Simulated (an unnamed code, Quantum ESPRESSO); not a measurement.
# honeycomb AlP, 1 layer: biaxial strain by an ASE script, part 2 of 2

Wanted: deformation of the bands of honeycomb AlP, 1 layer, driven from Python.

Quantum ESPRESSO 7.5; plane-wave DFT, PBE, GBRV ultrasoft pseudopotentials; geometry by the unnamed code with PAW datasets.

So far: Set-up; Relaxation with the unnamed code.

## Step 3: The script

Under ESM bc1 levels count from the vacuum, or from the mean of the two vacuum levels where the sheet has a dipole, so band edges at unlike strains can be compared.

Level of this step: plane-wave DFT, PBE, GBRV ultrasoft pseudopotentials (Quantum ESPRESSO 7.5).

The input, run.py:

```python
import json
import numpy as np
from ase import Atoms
from ase.calculators.espresso import Espresso, EspressoProfile

profile = EspressoProfile(command='mpirun -n 2 pw.x -nk 2', pseudo_dir='../pseudo')
pseudopotentials = {'Al': 'al_pbe_v1.uspp.F.UPF', 'P': 'p_pbe_v1.5.uspp.F.UPF'}
system = {'ecutwfc': 40, 'ecutrho': 200, 'occupations': 'smearing', 'smearing': 'fd', 'degauss': 0.002}


def calculator(name, kpts, **extra):
    data = dict(control=dict(tprnfor=True, verbosity='high', disk_io='none'),
                system=system | extra,
                electrons=dict(conv_thr=1e-09, mixing_beta=0.4, mixing_mode='plain',
                               electron_maxstep=100))
    return Espresso(profile=profile, directory=name, pseudopotentials=pseudopotentials, kpts=kpts, input_data=data)


def centre(atoms):
    z = atoms.positions[:, 2]
    atoms.positions[:, 2] -= (z.max() + z.min()) / 2  # ESM wants the slab about z = 0
    return atoms

sheet = Atoms(
    ['P', 'Al'],
    scaled_positions=[
        [0.6666666667, 0.3333333333, 0.4994900118],
        [0.3333333333, 0.6666666667, 0.5005099882]],
    cell=[
        [3.940413326745, 0.000000000000, 0.000000000000],
        [-1.970206663373, 3.412498042372, 0.000000000000],
        [0.000000000000, 0.000000000000, 15.300000000000]],
    pbc=True)

rows = []
for strain in [-0.03, -0.015, 0.0, 0.015, 0.03]:
    atoms = sheet.copy()
    atoms.set_cell(sheet.cell.array * [[1 + strain], [1 + strain], [1]], scale_atoms=True)
    atoms = centre(atoms)
    atoms.calc = calculator(f's{strain:+.3f}', (12, 12, 1), assume_isolated='esm', esm_bc='bc1', nbnd=8)
    energy = atoms.get_potential_energy()
    levels = np.array([atoms.calc.get_eigenvalues(kpt=i) for i in range(len(atoms.calc.get_ibz_k_points()))])
    top, bottom = levels[:, 3].max(), levels[:, 4].min()
    direct = (levels[:, 4] - levels[:, 3]).min()
    rows.append([strain, energy, top, bottom, direct])
    print(f'strain {strain:+.3f}: E = {energy:.5f} eV, valence top {top:.3f}, conduction bottom {bottom:.3f}, '
          f'gap {bottom - top:.3f}, least direct gap {direct:.3f} eV')

x, energy, top, bottom, direct = np.array(rows).T
area = np.linalg.norm(np.cross(*sheet.cell[:2]))
stiffness = np.polyfit(x, energy, 2)[0] / area * 16.0218  # C11 + C12, heights clamped
print(f'valence and conduction edges move by {np.polyfit(x, top, 1)[0]:.2f} and {np.polyfit(x, bottom, 1)[0]:.2f} eV per unit biaxial strain')
print(f'C11 + C12 with clamped heights: {stiffness:.1f} N/m')
json.dump(dict(rows=rows, stiffness=stiffness), open('result.json', 'w'))
```

On the command line:

```
> OMP_NUM_THREADS=1 python run.py
```

The program printed:

```text
strain -0.030: E = -302.51672 eV, valence top -5.362, conduction bottom -2.805, gap 2.557, least direct gap 2.749 eV
strain -0.015: E = -302.58327 eV, valence top -5.357, conduction bottom -2.921, gap 2.436, least direct gap 2.694 eV
strain +0.000: E = -302.60286 eV, valence top -5.350, conduction bottom -3.059, gap 2.290, least direct gap 2.622 eV
strain +0.015: E = -302.58161 eV, valence top -5.342, conduction bottom -3.390, gap 1.952, least direct gap 2.489 eV
strain +0.030: E = -302.52502 eV, valence top -5.333, conduction bottom -3.718, gap 1.615, least direct gap 2.357 eV
valence and conduction edges move by 0.48 and -15.30 eV per unit biaxial strain
C11 + C12 with clamped heights: 108.6 N/m
```

The input that ASE wrote for the first run, and its log:

```
&CONTROL
   verbosity        = 'high'
   tprnfor          = .true.
   disk_io          = 'none'
   pseudo_dir       = '../pseudo'
/
&SYSTEM
   nbnd             = 8
   ecutwfc          = 40
   ecutrho          = 200
   occupations      = 'smearing'
   degauss          = 0.002
   smearing         = 'fd'
   assume_isolated  = 'esm'
   esm_bc           = 'bc1'
   ntyp             = 2
   nat              = 2
   ibrav            = 0
/
&ELECTRONS
   electron_maxstep = 100
   conv_thr         = 1e-09
   mixing_mode      = 'plain'
   mixing_beta      = 0.4
/
&IONS
/
&CELL
/
&FCP
/
&RISM
/
ATOMIC_SPECIES
P 30.973761998 p_pbe_v1.5.uspp.F.UPF
Al 26.9815385 al_pbe_v1.uspp.F.UPF

K_POINTS automatic
12 12 1  0 0 0

CELL_PARAMETERS angstrom
3.82220092694265 0.00000000000000 0.00000000000000
-1.91110046347181 3.31012310110084 0.00000000000000
0.00000000000000 0.00000000000000 15.30000000000000

ATOMIC_POSITIONS angstrom
P 1.9111004637 1.1033743669 -0.0078028195  
Al -0.0000000002 2.2067487342 0.0078028195
```

```text
Program PWSCF v.7.5 starts
[citation notice left out]

     Parallel version (MPI & OpenMP), running on       2 processor cores
     Number of MPI processes:                 2
     Threads/MPI process:                     1

     MPI processes distributed on     1 nodes
[... 1 line left out ...]

Warning: card &CELL ignored
Warning: card &FCP ignored
Warning: card &RISM ignored

     Current dimensions of program PWSCF are:
     Max number of different atomic species (ntypx) = 10
     Max number of k-points (npk) =  40000
     Max angular momentum in pseudopotentials (lmaxx) =  4
     Message from routine setup:
     using ibrav=0 with symmetry is DISCOURAGED, use correct ibrav instead

     K-points division:     npool     =       2
     Subspace diagonalization in iterative solution of the eigenvalue problem:
     a serial algorithm will be used

     G-vector sticks info
     --------------------
     sticks:   dense  smooth     PW     G-vecs:    dense   smooth      PW
     Sum         721     583    163                62339    44715    7197

     Using Slab Decomposition

     bravais-lattice index     =            0
     lattice parameter (alat)  =       7.2229  a.u.
     unit-cell volume          =    1306.3083 (a.u.)^3
     number of atoms/cell      =            2
     number of atomic types    =            2
     number of electrons       =         8.00
     number of Kohn-Sham states=            8
     kinetic-energy cutoff     =      40.0000  Ry
     charge density cutoff     =     200.0000  Ry
     scf convergence threshold =      1.0E-09
     mixing beta               =       0.4000
     number of iterations used =            8  plain     mixing
     Exchange-correlation= SLA  PW   PBE  PBE
                           (   1   4   3   4   0   0   0)

     Effective Screening Medium Method
     =================================
     Boundary Conditions: Vacuum-Slab-Vacuum
     total charge in unit cell        =   0.0000
     grid points for fit at edges     =        4

[... 10 lines left out ...]
     PseudoPot. # 1 for P  read from file:
     ../pseudo/p_pbe_v1.5.uspp.F.UPF
     Pseudo is Ultrasoft + core correction, Zval =  5.0
     Generated by new atomic code, or converted to UPF format
     Using radial grid of  903 points,  6 beta functions with:
                l(1) =   0
                l(2) =   0
                l(3) =   1
                l(4) =   1
                l(5) =   2
                l(6) =   2
     Q(r) pseudized with  8 coefficients,  rinner =    1.300   1.300   1.300
                                                       1.300   1.300

     PseudoPot. # 2 for Al read from file:
     ../pseudo/al_pbe_v1.uspp.F.UPF
     Pseudo is Ultrasoft + core correction, Zval =  3.0
     Generated by new atomic code, or converted to UPF format
     Using radial grid of  893 points,  3 beta functions with:
                l(1) =   0
                l(2) =   1
[... 399 lines left out ...]
[... 1 line left out ...]
------------------
[... 1 line left out ...]

     negative rho (up, down):  1.878E-04 0.000E+00

[... 1 line left out ...]

     total energy              =     -22.23457061 Ry
     estimated scf accuracy    <          7.3E-09 Ry

     iteration # 17     ecut=    40.00 Ry     beta= 0.40
[... 1 line left out ...]

[... 1 line left out ...]
------------------
[... 1 line left out ...]

     negative rho (up, down):  1.879E-04 0.000E+00

[... 1 line left out ...]

     End of self-consistent calculation

          k = 0.0000 0.0000 0.0000 (  5585 PWs)   bands (ev):

   -16.2334  -7.4414  -6.2129  -6.2129  -2.4321  -0.8435  -0.5955  -0.5955

     occupation numbers
     1.0000   1.0000   1.0000   1.0000   0.0000   0.0000   0.0000   0.0000

[... 72 lines left out ...]

     the Fermi energy is    -4.6550 ev

!    total energy              =     -22.23457061 Ry
     estimated scf accuracy    <          6.9E-10 Ry
     smearing contrib. (-TS)   =      -0.00000000 Ry
     internal energy E=F+TS    =     -22.23457061 Ry

     The total energy is F=E-TS. E is the sum of the following terms:
     one-electron contribution =      27.26285317 Ry
     hartree contribution      =     -13.04074865 Ry
     xc contribution           =     -10.21674238 Ry
     ewald contribution        =     -26.23993275 Ry

     convergence has been achieved in  17 iterations

     negative rho (up, down):  1.879E-04 0.000E+00

     Forces acting on atoms (cartesian axes, Ry/au):

     atom    1 type  1   force =     0.00000000    0.00000000   -0.00032512
     atom    2 type  2   force =     0.00000000    0.00000000    0.00035627
     The non-local contrib.  to forces
     atom    1 type  1   force =     0.00000000   -0.00000000    0.00453448
     atom    2 type  2   force =     0.00000000   -0.00000000    0.00332159
     The ionic contribution  to forces
     atom    1 type  1   force =    -0.00000000    0.00000000   -0.05435038
     atom    2 type  2   force =     0.00000000   -0.00000000    0.05435038
     The local contribution  to forces
     atom    1 type  1   force =    -0.00000000    0.00000000    0.04971649
     atom    2 type  2   force =    -0.00000000    0.00000000   -0.05698993
     The core correction contribution to forces
     atom    1 type  1   force =     0.00000000   -0.00000000   -0.00025819
     atom    2 type  2   force =    -0.00000000    0.00000000   -0.00034088
     The Hubbard contrib.    to forces
     atom    1 type  1   force =     0.00000000    0.00000000    0.00000000
     atom    2 type  2   force =     0.00000000    0.00000000    0.00000000
     The SCF correction term to forces
     atom    1 type  1   force =    -0.00000000    0.00000000    0.00003247
     atom    2 type  2   force =    -0.00000000    0.00000000    0.00001511

     Total force =     0.000482     Total SCF correction =     0.000036
     Message from routine punch:
     Nothing written, as per user request (disk_io='none')

[... 1 line left out ...]

[... 1 line left out ...]

[... 1 line left out ...]

[... 3 lines left out ...]

[... 1 line left out ...]

[... 2 lines left out ...]

[... 1 line left out ...]

[... 1 line left out ...]

=------------------------------------------------------------------------------=
   JOB DONE.
=------------------------------------------------------------------------------=
```

Read from the output:

```
biaxial stiffness : 108.6 N/m
```

Band edge from the vacuum level against biaxial strain:

```
biaxial strain (%)  valence top (eV)  conduction bottom (eV)
             -3.00             -5.36                   -2.81
             -1.50             -5.36                   -2.92
              0.00             -5.35                   -3.06
              1.50             -5.34                   -3.39
              3.00             -5.33                   -3.72
```

Table of gap by biaxial strain:

```
biaxial strain (%)  on the mesh (eV)  least direct (eV)
             -3.00              2.56               2.75
             -1.50              2.44               2.69
              0.00              2.29               2.62
              1.50              1.95               2.49
              3.00              1.62               2.36
```

The energy over the lowest by biaxial strain:

```csv
biaxial strain (%),energy over the lowest (meV)
-3.00,86.1
-1.50,19.6
0.00,0
1.50,21.3
3.00,77.8
```

## Step 4: The script: PBEsol, GBRV ultrasoft

Level of this step: plane-wave DFT, PBEsol, GBRV ultrasoft pseudopotentials (Quantum ESPRESSO 7.5).

run.py, as its differences from the input of step 3:

```diff
@@ -6,3 +6,3 @@
 profile = EspressoProfile(command='mpirun -n 2 pw.x -nk 2', pseudo_dir='../pseudo')
-pseudopotentials = {'Al': 'al_pbe_v1.uspp.F.UPF', 'P': 'p_pbe_v1.5.uspp.F.UPF'}
+pseudopotentials = {'Al': 'al_pbesol_v1.uspp.F.UPF', 'P': 'p_pbesol_v1.5.uspp.F.UPF'}
 system = {'ecutwfc': 40, 'ecutrho': 200, 'occupations': 'smearing', 'smearing': 'fd', 'degauss': 0.002}
```

On the command line:

```
> OMP_NUM_THREADS=1 python run.py
```

The program printed:

```text
strain -0.030: E = -301.15906 eV, valence top -5.419, conduction bottom -2.941, gap 2.478, least direct gap 2.706 eV
strain -0.015: E = -301.21112 eV, valence top -5.413, conduction bottom -3.055, gap 2.358, least direct gap 2.652 eV
strain +0.000: E = -301.21684 eV, valence top -5.405, conduction bottom -3.166, gap 2.239, least direct gap 2.550 eV
strain +0.015: E = -301.18231 eV, valence top -5.396, conduction bottom -3.478, gap 1.918, least direct gap 2.418 eV
strain +0.030: E = -301.11298 eV, valence top -5.386, conduction bottom -3.802, gap 1.584, least direct gap 2.287 eV
valence and conduction edges move by 0.55 and -14.31 eV per unit biaxial strain
C11 + C12 with clamped heights: 107.1 N/m
```

This step gave:

| Item | Value |
| --- | --- |
| biaxial stiffness | 107.1 N/m |

Band edge from the vacuum level against biaxial strain:

```csv
biaxial strain (%),valence top (eV),conduction bottom (eV)
-3.00,-5.42,-2.94
-1.50,-5.41,-3.05
0.00,-5.41,-3.17
1.50,-5.40,-3.48
3.00,-5.39,-3.80
```

Gap against biaxial strain:

```
biaxial strain (%)  on the mesh (eV)  least direct (eV)
             -3.00              2.48               2.71
             -1.50              2.36               2.65
              0.00              2.24               2.55
              1.50              1.92               2.42
              3.00              1.58               2.29
```

The energy over the lowest by biaxial strain:

| biaxial strain (%) | energy over the lowest (meV) |
| --- | --- |
| -3.00 | 57.8 |
| -1.50 | 5.73 |
| 0.00 | 0 |
| 1.50 | 34.5 |
| 3.00 | 104 |

## Step 5: Running the series, with ecutrho = 20

One more run, with a changed input.

Level of this step: plane-wave DFT, PBE, GBRV ultrasoft pseudopotentials (Quantum ESPRESSO 7.5).

run.py, as its differences from the input of step 3:

```diff
@@ -7,3 +7,3 @@
 pseudopotentials = {'Al': 'al_pbe_v1.uspp.F.UPF', 'P': 'p_pbe_v1.5.uspp.F.UPF'}
-system = {'ecutwfc': 40, 'ecutrho': 200, 'occupations': 'smearing', 'smearing': 'fd', 'degauss': 0.002}
+system = {'ecutwfc': 40, 'ecutrho': 20, 'occupations': 'smearing', 'smearing': 'fd', 'degauss': 0.002}
 
@@ -14,3 +14,3 @@
                 electrons=dict(conv_thr=1e-09, mixing_beta=0.4, mixing_mode='plain',
-                               electron_maxstep=100))
+                               electron_maxstep=60))
     return Espresso(profile=profile, directory=name, pseudopotentials=pseudopotentials, kpts=kpts, input_data=data)
@@ -35,3 +35,3 @@
 rows = []
-for strain in [-0.03, -0.015, 0.0, 0.015, 0.03]:
+for strain in [-0.03, -0.015, 0.0]:
     atoms = sheet.copy()
```

On the command line:

```
> OMP_NUM_THREADS=1 python run.py
```

The program printed:

```text
subprocess.CalledProcessError: the calculator's command failed
```

The input that ASE wrote for the run that failed, and its log:

```
&CONTROL
   verbosity        = 'high'
   tprnfor          = .true.
   disk_io          = 'none'
   pseudo_dir       = '../pseudo'
/
&SYSTEM
   nbnd             = 8
   ecutwfc          = 40
   ecutrho          = 20
   occupations      = 'smearing'
   degauss          = 0.002
   smearing         = 'fd'
   assume_isolated  = 'esm'
   esm_bc           = 'bc1'
   ntyp             = 2
   nat              = 2
   ibrav            = 0
/
&ELECTRONS
   electron_maxstep = 60
   conv_thr         = 1e-09
   mixing_mode      = 'plain'
   mixing_beta      = 0.4
/
&IONS
/
&CELL
/
&FCP
/
&RISM
/
ATOMIC_SPECIES
P 30.973761998 p_pbe_v1.5.uspp.F.UPF
Al 26.9815385 al_pbe_v1.uspp.F.UPF

K_POINTS automatic
12 12 1  0 0 0

CELL_PARAMETERS angstrom
3.82220092694265 0.00000000000000 0.00000000000000
-1.91110046347181 3.31012310110084 0.00000000000000
0.00000000000000 0.00000000000000 15.30000000000000

ATOMIC_POSITIONS angstrom
P 1.9111004637 1.1033743669 -0.0078028195  
Al -0.0000000002 2.2067487342 0.0078028195
```

```text
Program PWSCF v.7.5 starts
[citation notice left out]

     Parallel version (MPI & OpenMP), running on       2 processor cores
     Number of MPI processes:                 2
     Threads/MPI process:                     1

     MPI processes distributed on     1 nodes
[... 1 line left out ...]

Warning: card &CELL ignored
Warning: card &FCP ignored
Warning: card &RISM ignored

     Current dimensions of program PWSCF are:
     Max number of different atomic species (ntypx) = 10
     Max number of k-points (npk) =  40000
     Max angular momentum in pseudopotentials (lmaxx) =  4

 %%%%%%%%%%%%%%%%%%%%%%%%%%%%%%%%%%%%%%%%%%%%%%%%%%%%%%%%%%%%%%%%%%%%%%%%%%%%%%
     Error in routine set_cutoff (1):
     ecutrho <= ecutwfc?!?
 %%%%%%%%%%%%%%%%%%%%%%%%%%%%%%%%%%%%%%%%%%%%%%%%%%%%%%%%%%%%%%%%%%%%%%%%%%%%%%

     stopping ...
```

The input was rejected at the start.

The fault put into the input: a density cutoff under four times the waves' (ecutrho = 20).

ecutrho can't lie under ecutwfc; four times for norm-conserving files and more for ultrasoft ones is the rule.

## Step 6: By hand

Under equal strain ε in the plane, E = A (C11 + C12) ε². From the points at ±1.5 %: d²E/dε² = (19.59 + 21.26 − 2 × 0.00) meV / 0.015² = 182 eV, and 182/(2 × 13.447 Å²) × 16.02 = 108 N/m.

## Step 7: What came out

| Property | Result |
| --- | --- |
| C11 + C12, heights clamped, PBE, GBRV ultrasoft | 109 N/m |
| gap on the mesh at zero strain, PBE, GBRV ultrasoft | 2.29 eV |
| valence top below the vacuum at zero strain, PBE, GBRV ultrasoft | 5.35 eV |
| shift of the valence top per unit biaxial strain, PBE, GBRV ultrasoft | 0.5 eV |
| C11 + C12, heights clamped, PBEsol, GBRV ultrasoft | 107 N/m |
| gap on the mesh at zero strain, PBEsol, GBRV ultrasoft | 2.24 eV |
| valence top below the vacuum at zero strain, PBEsol, GBRV ultrasoft | 5.41 eV |
| shift of the valence top per unit biaxial strain, PBEsol, GBRV ultrasoft | 0.5 eV |

**Reading.** The sheet's biaxial stiffness comes to 109 N/m and its gap at zero strain to 2.29 eV (PBE, GBRV ultrasoft). From −3 % to +3 % the gap on the mesh goes from 2.56 to 1.62 eV; it is indirect at every strain. The conduction bottom bends along the series, so the script's straight-line slope describes it poorly. Semilocal gaps are too small.

[Logs are printed without paths, hosts, clocks, repeated set-up lines and the standing remarks that a program may print on its own settings, such as how far it seeks lower states.]

[Hosts, paths, dates, database ids (printed as entryN), source tags and the programs' standing remarks are cut or masked in the printed files.]

[Maps of the electrostatic potential energy from the unnamed code leave out the sawtooth potential of an applied field or a dipole correction, so their vacuum need not be flat; planar profiles and work functions include it.]
